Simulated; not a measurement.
# MoBr2 (1T sheet): how robust is the cRPA U?

What does U in MoBr2 (1T sheet) depend on besides the window?

Main program and level: unnamed code; constrained RPA on PBEsol, plane waves, PAW.

## 1. The structure

The cell holds 3 atoms: 1 Mo and 2 Br. Its edges and angles: a = 3.298 Å, b = 3.298 Å, c = 30.253 Å, α = 90.0°, β = 90.0°, γ = 120.0°. Vacuum lies along c.

The structure was relaxed with PBEsol. The structure was generated from a model, not taken from a measurement. The runs that relaxed it are not among those shown. The program's search for lower electronic states was switched off, so nothing shows that the state found is the lowest. The default PAW set here is soft_2. Its files were made with PBE. The Coulomb interaction is cut off across the vacuum.

## 2. Base: Mo t2g, bands v2 to c1, 6×6×1 mesh, medium accuracy

Constrained RPA screens the interaction with every transition except those inside the target bands, which a later many-body model would treat itself.

Contents of input.yaml:

```yaml
crystal:
  lattice:
    - [0.0, 2.33236136, 2.33236136]
    - [2.33236136, -2.33236136, 0.0]
    - [17.46662, 17.46662, -17.46662]
  atoms:
    - { symbol: Mo, position: [0.0, 0.0, 0.3177617107] }
    - { symbol: Br, position: [0.3333333333, 0.6666666667, 0.3760534074] }
    - { symbol: Br, position: [0.6666666667, 0.3333333333, 0.259470014] }
  periodic: [true, true, false]
kpoints:
  mp_grid: { grid: [12, 12, 1] }
hamiltonian:
  xc: pbesol
scf:
  occupations: { method: gaussian, width: 0.08 }
  n_extra_bands: 19
  max_iter: 150
  lower_state_search: "off"
output:
  crpa:
    kmesh: [6, 6, 1]
    target_bands: [v2, c1]
    projections: [{ species: Mo, l: d, shell: 4, orbitals: [dxz, dyz, dxy] }]
  local_orbitals:
    kmesh: [12, 12, 1]
    orbitals: [{ species: Mo, l: d, shell: 4, orbitals: [dxz, dyz, dxy] }]
    window: { bands: [v2, c1] }
    seedname: lo
```

Launch:

```sh
$ dft run input.yaml --threads 4 --pin off --max-ram 14745MiB --backend cpu --events-out ev --progress --plain --runs-dir out
```

Numbers of over 12 decimals in the logs are rounded to 6 here.

The log of the run:

```text
scf.n_extra_bands = 19 over 14 filled bands (N_el = 28.0): the run solves 33 bands
Engine: dft, aarch64-unknown-linux-gnu
Pseudopotentials: kind: paw
Pseudopotential: Mo, paw, valence charge 14, recommended cutoff 420 eV (normal), Mo.paw
Pseudopotential: Br, paw, valence charge 7, recommended cutoff 420 eV (normal), Br.paw
Functional definition: PBEsol
  exchange = pbesol_x
  correlation = pbesol_c
Crystal: 3 atoms, lattice volume = 285.050 Å³
Basis set: ecut = 420 eV, 5693 PW (Γ)
Bands: 33, of which v1, the nominal top of the filled ones, is band 14 counted from 1 (13 counted from 0)
Symmetry: 12 space group operations
Space group: P-3m1 (ITA 164), of the structure as read, at distance tolerance 6.6e-5 Å
k-points: 19 of 144
Non-local potential: Mo, projectors of the file, l = 0: 3, l = 1: 2, l = 2: 2, l = 3: 1
Non-local potential: Br, projectors of the file, l = 0: 2, l = 1: 2, l = 2: 2
PAW form: soft (Blöchl's): semilocal exchange-correlation on the pseudo side does not see the compensation charge
PAW frozen core: Mo, regenerated for the run's functional, and the local potential with it (the file was generated under x = pbe(κ = 0.804, μ = 0.219515), c = pbe(β = 0.066725))
PAW frozen core: Br, regenerated for the run's functional, and the local potential with it (the file was generated under x = pbe(κ = 0.804, μ = 0.219515), c = pbe(β = 0.066725))
PAW one-centre angular grid: Mo, 590 points (default); XC on 64 Gauss nodes
PAW one-centre angular grid: Br, 110 points (default); XC on 64 Gauss nodes
Initial density: superposition of atomic densities (neutral atoms: chi_scale 0, normalization atom), corrected by the library's trained network
Initial wavefunctions: pseudopotential atomic-orbital guess
Functional: x = pbesol(κ = 0.804, μ = 0.123457), c = pbesol(β = 0.046)
SCF iter   1: F=—  HF=-10370.864673 eV  |F-HF|=—  |Δ(HF+E_count)|=         —  Δρ=2.51e-3  dr2=4.94e-2  ethr=1.77e-3  ⟨swp⟩=13.3  Hψ=5621  notcnv=0  defer=156
preconditioner: auto → LDOS  [insulator: Δε(μ)=0.395 eV  Ē_g=13.908 eV  σ=0.080 eV  W_gap=0.59  n_scr=16 (ndim 8)  ℏωp=9.8 eV  f_vac=0.749  D(μ)=2.70/eV (n_scr^D=12)  ε∞_Penn≈1.5  β→1.0]
SCF iter   2: F=—  HF=-10370.859630 eV  |F-HF|=—  |Δ(HF+E_count)|=   5.04e-3  Δρ=1.57e-3  dr2=5.07e-3  ethr=1.76e-4  ⟨swp⟩=3.2  Hψ=1250  notcnv=0  defer=241
SCF iter   3: F=—  HF=-10370.858731 eV  |F-HF|=—  |Δ(HF+E_count)|=   8.99e-4  Δρ=6.33e-4  dr2=1.43e-3  ethr=1.81e-5  ⟨swp⟩=3.1  Hψ=936  notcnv=0  defer=241
SCF iter   4: F=—  HF=-10370.858376 eV  |F-HF|=—  |Δ(HF+E_count)|=   3.55e-4  Δρ=2.35e-4  dr2=1.87e-4  ethr=5.12e-6  ⟨swp⟩=2.7  Hψ=637  notcnv=0  defer=241
SCF iter   5: F=—  HF=-10370.858341 eV  |F-HF|=—  |Δ(HF+E_count)|=   3.52e-5  Δρ=3.68e-5  dr2=1.37e-5  ethr=6.67e-7  ⟨swp⟩=2.6  Hψ=719  notcnv=0  defer=241
SCF iter   6: F=—  HF=-10370.858339 eV  |F-HF|=—  |Δ(HF+E_count)|=   1.56e-6  Δρ=1.04e-5  dr2=5.38e-7  ethr=4.91e-8  ⟨swp⟩=2.8  Hψ=880  notcnv=0  defer=241
SCF iter   7: F=-10370.858339 eV  HF=-10370.858339 eV  |F-HF|=1.06e-8  |Δ(HF+E_count)|=   3.08e-7  Δρ=1.94e-6  dr2=8.08e-9  ethr=3.57e-10  ⟨swp⟩=21.7  Hψ=5835  notcnv=0
SCF 1 converged in 7 iterations: F = -10370.858339 eV  dr2 = 8.08e-9
[...]
NSCF: frozen V_eff on 22 k-points
NSCF: frozen V_eff on 7 k-points
[...]
cRPA screening: q 1/36
cRPA screening: q 2/36
cRPA screening: q 8/36 (q-point 3)
cRPA screening: q 14/36 (q-point 4)
cRPA screening: q 17/36 (q-point 8)
cRPA screening: q 23/36 (q-point 9)
cRPA screening: q 35/36 (q-point 15)
SCF converged after 7 iterations
Free energy (F): -10370.858339 eV
Harris-Foulkes:  -10370.858339 eV  (|F-HF|=1.06e-8)
Internal energy: -10370.849737 eV  (E = F + TS)
E sigma→0 (E₀):  -10370.854038 eV
Entropy (-TS):   -0.008602 eV (-2.867 meV/atom)
Fermi energy:    -3.663074 eV
--- Per-component energies (eV) ---
  E_band       = -580.442115
  E_kinetic    = 710.491199
  E_local      = -46727.236394  (includes V_loc(G=0)·N_el)
  E_nonlocal   = 288.015093
  E_hartree    = 22876.740291
  E_xc         = -705.222758
  E_vxc        = -435.984293  (∫ρ·V_xc dr)
  E_paw        = -7550.385556  (= ΣΔE_a)
  E_vpaw       = -169.202313  (= ΣTr[D̂ρ^β])
  E_aug_tail   = 0.000025  (compensation charges beyond the density's cutoff)
  E_ewald      = 20736.354523
  E_core_change = 0.393840  (= ΣΔE_core)
  E_smearing   = -0.008602  (= −TS)
  E_closure    = 0.000000  (closes the sum)
  Σ components = -10370.858339   (vs F -10370.858339, Δ=0.00e0)
--- Band table (eV; the first three rows and the last of 19) ---
  k-point 0: bands = [... 10 lower, -6.1735, -6.1735, -5.7696, -4.6719, -4.6719, -2.5407, -2.5407, -1.0973, ... 15 higher]
  k-point 1: bands = [... 10 lower, -6.8856, -6.4003, -5.6261, -4.6154, -4.4590, -2.7810, -2.5389, -0.8190, ... 15 higher]
  k-point 2: bands = [... 10 lower, -7.9954, -6.7969, -5.5928, -4.5423, -4.0663, -3.0043, -2.4984, -0.2617, ... 15 higher]
  k-point 18: bands = [... 10 lower, -9.2106, -9.2106, -4.1598, -4.1598, -3.2958, -2.0381, -2.0381, 1.1661, ... 15 higher]
  the weakly bound empty levels are not read free of the cell's end (no_gap_told)
--- cRPA (band scheme, projected local orbitals): target bands 13..15 (1-based), 3 Wannier function(s), 6×6×1 mesh, 30 bands' worth read of 35 solved, ecut_chi 136.0 eV, v(q+G=0) probe_charge, pair densities all_electron ---
  χ-basis size per q: N_G = 1015..1053
  window electrons = 4.0000, filled by tetrahedron_uncorrected; constrained ε̄⁻¹(q = 0, 0) head = 0.559538; min gauge Gram eig = 0.4437
  Kanamori averages over each shell's own Wannier functions (sites counted from 0, functions from 1):
    Site 0, 4D, 3 of 5 d orbitals (Wannier functions 1, 2, 3; wannier90's mr 2, 3, 5):
      screened: U = 2.3699 eV, U' = 1.8693 eV, J = 0.2285 eV
      screened, to within: U = 4.6e-3 eV, U' = 4.6e-3 eV, J = 4.1e-4 eV
      bare: V = 9.9267 eV, V' = 9.1791 eV, J = 0.3474 eV
  Hermiticity witness max|P − P†| over intra, direct and exchange elements: 1.15e-14 eV (screened), 2.82e-17 eV (bare)
  Reality witness max|Im| over intra, direct and exchange elements: 1.04e-16 eV (screened), 8.12e-17 eV (bare)
```

Elapsed: 70 s, on 4 threads of Arm Neoverse V1, shared host; peak memory 1.7 GiB; 4.4 min of CPU time.

This step gave:

```yaml
u: 2.370 eV
u_prime_inter_orbital: 1.869 eV
j: 0.2285 eV
bare_v: 9.927 eV
bare_j: 0.3474 eV
stated_bound_on_u: 0.004583 eV
u_over_bare_v: 0.2387
electrons_in_the_window: 4.000
head_of_the_constrained_inverse_dielectric_matrix: 0.5595
least_eigenvalue_of_the_projection_s_overlap: 0.4437
target_functions: 3
bands_in_the_sums: 30
r_m_s_miss_of_the_model_bands: 0.005009 eV
width_of_the_target_bands: 3.781 eV
weight_of_the_projected_orbitals_in_the_window: 0.8227
```

On the Mo t2g shell, screening brings the on-site interaction from 9.9 eV down to U = 2.37 eV.

## 3. Changed: 9×9×1 mesh

input.yaml, as its differences from that of step 2:

```diff
@@ -21,9 +21,4 @@
   crpa:
-    kmesh: [6, 6, 1]
+    kmesh: [9, 9, 1]
     target_bands: [v2, c1]
     projections: [{ species: Mo, l: d, shell: 4, orbitals: [dxz, dyz, dxy] }]
-  local_orbitals:
-    kmesh: [12, 12, 1]
-    orbitals: [{ species: Mo, l: d, shell: 4, orbitals: [dxz, dyz, dxy] }]
-    window: { bands: [v2, c1] }
-    seedname: lo
```

The log of the run:

```text
[...]
Crystal: 3 atoms, lattice volume = 285.050 Å³
Basis set: ecut = 420 eV, 5693 PW (Γ)
Bands: 33, of which v1, the nominal top of the filled ones, is band 14 counted from 1 (13 counted from 0)
Symmetry: 12 space group operations
[...]
k-points: 19 of 144
[...]
SCF iter   1: F=—  HF=-10370.864673 eV  |F-HF|=—  |Δ(HF+E_count)|=         —  Δρ=2.51e-3  dr2=4.94e-2  ethr=1.77e-3  ⟨swp⟩=13.3  Hψ=5621  notcnv=0  defer=156
[...]
SCF iter   7: F=-10370.858339 eV  HF=-10370.858339 eV  |F-HF|=1.06e-8  |Δ(HF+E_count)|=   3.08e-7  Δρ=1.94e-6  dr2=8.08e-9  ethr=3.57e-10  ⟨swp⟩=21.7  Hψ=5835  notcnv=0
SCF 1 converged in 7 iterations: F = -10370.858339 eV  dr2 = 8.08e-9
[...]
NSCF: frozen V_eff on 12 k-points
[...]
cRPA screening: q 1/81
cRPA screening: q 2/81
cRPA screening: q 8/81 (q-point 3)
cRPA screening: q 14/81 (q-point 4)
cRPA screening: q 20/81 (q-point 5)
[...]
Internal energy: -10370.849737 eV  (E = F + TS)
E sigma→0 (E₀):  -10370.854038 eV
Entropy (-TS):   -0.008602 eV (-2.867 meV/atom)
Fermi energy:    -3.663074 eV
[...]
--- Band table (eV; the first three rows and the last of 19) ---
  k-point 0: bands = [... 10 lower, -6.1735, -6.1735, -5.7696, -4.6719, -4.6719, -2.5407, -2.5407, -1.0973, ... 15 higher]
  k-point 1: bands = [... 10 lower, -6.8856, -6.4003, -5.6261, -4.6154, -4.4590, -2.7810, -2.5389, -0.8190, ... 15 higher]
  k-point 2: bands = [... 10 lower, -7.9954, -6.7969, -5.5928, -4.5423, -4.0663, -3.0043, -2.4984, -0.2617, ... 15 higher]
  k-point 18: bands = [... 10 lower, -9.2106, -9.2106, -4.1598, -4.1598, -3.2958, -2.0381, -2.0381, 1.1661, ... 15 higher]
  the weakly bound empty levels are not read free of the cell's end (no_gap_told)
[...]
χ-basis size per q: N_G = 1001..1053
[...]
Site 0, 4D, 3 of 5 d orbitals (Wannier functions 1, 2, 3; wannier90's mr 2, 3, 5):
      screened: U = 2.5506 eV, U' = 2.0288 eV, J = 0.2386 eV
      screened, to within: U = 5.4e-3 eV, U' = 5.4e-3 eV, J = 4.3e-4 eV
      bare: V = 10.1144 eV, V' = 9.3446 eV, J = 0.3575 eV
[...]
[key lines of the parts left out:]
SCF converged after 7 iterations
Free energy (F): -10370.858339 eV
```

Elapsed: 4 min, on 4 threads; peak memory 1.8 GiB.

This step gave:

* U: 2.551 eV
* U prime (inter-orbital): 2.029 eV
* J: 0.2386 eV
* bare V: 10.11 eV
* bare J: 0.3575 eV
* stated bound on U: 0.005386 eV
* U over bare V: 0.2522
* electrons in the window: 4.000
* head of the constrained inverse dielectric matrix: 0.6036
* least eigenvalue of the projection's overlap: 0.2571
* target functions: 3
* bands in the sums: 30
* width of the target bands: 3.781 eV
* weight of the projected orbitals in the window: 0.8227

On the Mo t2g shell, screening brings the on-site interaction from 10.1 eV down to U = 2.55 eV.

## 4. Changed: 3×3×1 mesh

input.yaml, as its differences from that of step 3:

```diff
@@ -21,3 +21,3 @@
   crpa:
-    kmesh: [9, 9, 1]
+    kmesh: [3, 3, 1]
     target_bands: [v2, c1]
```

The log of the run:

```text
[...]
Crystal: 3 atoms, lattice volume = 285.050 Å³
Basis set: ecut = 420 eV, 5693 PW (Γ)
Bands: 33, of which v1, the nominal top of the filled ones, is band 14 counted from 1 (13 counted from 0)
Symmetry: 12 space group operations
[...]
k-points: 19 of 144
[...]
the weakly bound empty levels are not read free of the cell's end (no_gap_told)
[...]
χ-basis size per q: N_G = 1024..1053
[...]
Site 0, 4D, 3 of 5 d orbitals (Wannier functions 1, 2, 3; wannier90's mr 2, 3, 5):
      screened: U = 3.2232 eV, U' = 2.6071 eV, J = 0.2840 eV
      screened, to within: U = 8.0e-3 eV, U' = 8.0e-3 eV, J = 5.8e-4 eV
      bare: V = 11.4153 eV, V' = 10.5363 eV, J = 0.4116 eV
[...]
[key lines of the parts left out:]
SCF converged after 7 iterations
Free energy (F): -10370.858339 eV
Fermi energy:    -3.663074 eV
```

Elapsed: 26 s, on 4 threads; peak memory 1.5 GiB; 97 s of CPU time.

This step gave:

- U: 3.223 eV
- U prime (inter-orbital): 2.607 eV
- J: 0.2840 eV
- bare V: 11.42 eV
- bare J: 0.4116 eV
- stated bound on U: 0.007941 eV
- U over bare V: 0.2824
- electrons in the window: 4.000
- head of the constrained inverse dielectric matrix: 0.5899
- least eigenvalue of the projection's overlap: 0.7371
- target functions: 3
- bands in the sums: 30
- width of the target bands: 3.781 eV
- weight of the projected orbitals in the window: 0.8227

On the Mo t2g shell, screening brings the on-site interaction from 11.4 eV down to U = 3.22 eV.

## 5. Changed: accuracy high

input.yaml, as its differences from that of step 4:

```diff
@@ -21,4 +21,5 @@
   crpa:
-    kmesh: [3, 3, 1]
+    kmesh: [6, 6, 1]
     target_bands: [v2, c1]
     projections: [{ species: Mo, l: d, shell: 4, orbitals: [dxz, dyz, dxy] }]
+    accuracy: high
```

The log of the run:

```text
[...]
Crystal: 3 atoms, lattice volume = 285.050 Å³
Basis set: ecut = 420 eV, 5693 PW (Γ)
Bands: 33, of which v1, the nominal top of the filled ones, is band 14 counted from 1 (13 counted from 0)
Symmetry: 12 space group operations
[...]
k-points: 19 of 144
[...]
the weakly bound empty levels are not read free of the cell's end (no_gap_told)
[...]
χ-basis size per q: N_G = 1015..1053
[...]
Site 0, 4D, 3 of 5 d orbitals (Wannier functions 1, 2, 3; wannier90's mr 2, 3, 5):
      screened: U = 2.3705 eV, U' = 1.8696 eV, J = 0.2286 eV
      screened, to within: U = 4.2e-4 eV, U' = 4.2e-4 eV, J = 3.5e-5 eV
      bare: V = 9.9267 eV, V' = 9.1791 eV, J = 0.3474 eV
[...]
[key lines of the parts left out:]
SCF converged after 7 iterations
Free energy (F): -10370.858339 eV
Fermi energy:    -3.663074 eV
```

It took 1.7 min on 4 threads; peak memory 1.7 GiB.

Numbers from this step:

```yaml
u: 2.370 eV
u_prime_inter_orbital: 1.870 eV
j: 0.2286 eV
bare_v: 9.927 eV
bare_j: 0.3474 eV
stated_bound_on_u: 4.20e-4 eV
u_over_bare_v: 0.2388
electrons_in_the_window: 4.000
head_of_the_constrained_inverse_dielectric_matrix: 0.5595
least_eigenvalue_of_the_projection_s_overlap: 0.4437
target_functions: 3
bands_in_the_sums: 30
width_of_the_target_bands: 3.781 eV
weight_of_the_projected_orbitals_in_the_window: 0.8227
```

On the Mo t2g shell, screening brings the on-site interaction from 9.9 eV down to U = 2.37 eV.

## 6. Changed: sums over states on smooth products

input.yaml, as its differences from that of step 5:

```diff
@@ -24,2 +24,5 @@
     projections: [{ species: Mo, l: d, shell: 4, orbitals: [dxz, dyz, dxy] }]
-    accuracy: high
+    accuracy: sum_over_states
+    pair_densities: pseudo
+    n_empty_bands: 28
+    ecut_chi: 136
```

The log of the run:

```text
[...]
Crystal: 3 atoms, lattice volume = 285.050 Å³
Basis set: ecut = 420 eV, 5693 PW (Γ)
Bands: 33, of which v1, the nominal top of the filled ones, is band 14 counted from 1 (13 counted from 0)
Symmetry: 12 space group operations
[...]
k-points: 19 of 144
[...]
χ-basis size per q: N_G = 1015..1053
[...]
U and J over all bands: no bound (output.crpa.accuracy: sum_over_states); those below are of the sums over the bands read on the sphere of ecut_chi alone
[...]
Site 0, 4D, 3 of 5 d orbitals (Wannier functions 1, 2, 3; wannier90's mr 2, 3, 5):
      screened: U = 2.5162 eV, U' = 1.9003 eV, J = 0.2720 eV
      bare: V = 9.9267 eV, V' = 9.1791 eV, J = 0.3474 eV
[...]
[key lines of the parts left out:]
SCF converged after 7 iterations
Free energy (F): -10370.858339 eV
Fermi energy:    -3.663074 eV
```

Wall time 9.8 s (4 threads); peak memory 0.59 GiB; 36 s of CPU time.

This variant gives U = 2.52 eV against 2.37 eV. It is a finite sum over empty states with no bound on its error and stays out of the table below.

## 7. Changed: one k-point

input.yaml, as its differences from that of step 6:

```diff
@@ -21,8 +21,4 @@
   crpa:
-    kmesh: [6, 6, 1]
+    kmesh: [1, 1, 1]
     target_bands: [v2, c1]
     projections: [{ species: Mo, l: d, shell: 4, orbitals: [dxz, dyz, dxy] }]
-    accuracy: sum_over_states
-    pair_densities: pseudo
-    n_empty_bands: 28
-    ecut_chi: 136
```

The log of the run:

```text
[...]
Crystal: 3 atoms, lattice volume = 285.050 Å³
Basis set: ecut = 420 eV, 5693 PW (Γ)
Bands: 33, of which v1, the nominal top of the filled ones, is band 14 counted from 1 (13 counted from 0)
Symmetry: 12 space group operations
[...]
k-points: 19 of 144
[...]
the weakly bound empty levels are not read free of the cell's end (no_gap_told)
[...]
χ-basis size per q: N_G = 1035..1035
[...]
Site 0, 4D, 3 of 5 d orbitals (Wannier functions 1, 2, 3; wannier90's mr 2, 3, 5):
      screened: U = 1.6227 eV, U' = 0.8575 eV, J = 0.3111 eV
      screened, to within: U = 5.8e-3 eV, U' = 5.8e-3 eV, J = 1.2e-3 eV
      bare: V = 13.9717 eV, V' = 12.9331 eV, J = 0.4744 eV
[...]
[key lines of the parts left out:]
SCF converged after 7 iterations
Free energy (F): -10370.858339 eV
Fermi energy:    -3.663074 eV
```

The job ended after 10 s (4 threads; peak memory 1.3 GiB; 38 s of CPU time).

The run ended normally, though the input holds a fault or crude settings.

The fault put into this input: one k-point. It printed U = 1.62 eV, which is no property of the model meant.

[end of part 1 of 2]

[Paths, hosts, dates, memory and timing lines, banners, echoed tables and standing remarks are left out of the program output.]

[Logs are printed without paths, hosts, clocks, repeated set-up lines and the standing remarks that a program may print on its own settings, such as how far it seeks lower states.]

[Runs of the session that timed out or met a known fault of the program may be left out.]

[Hosts, paths, dates, database ids (printed as entryN), source tags and the programs' standing remarks are cut or masked in the printed files.]
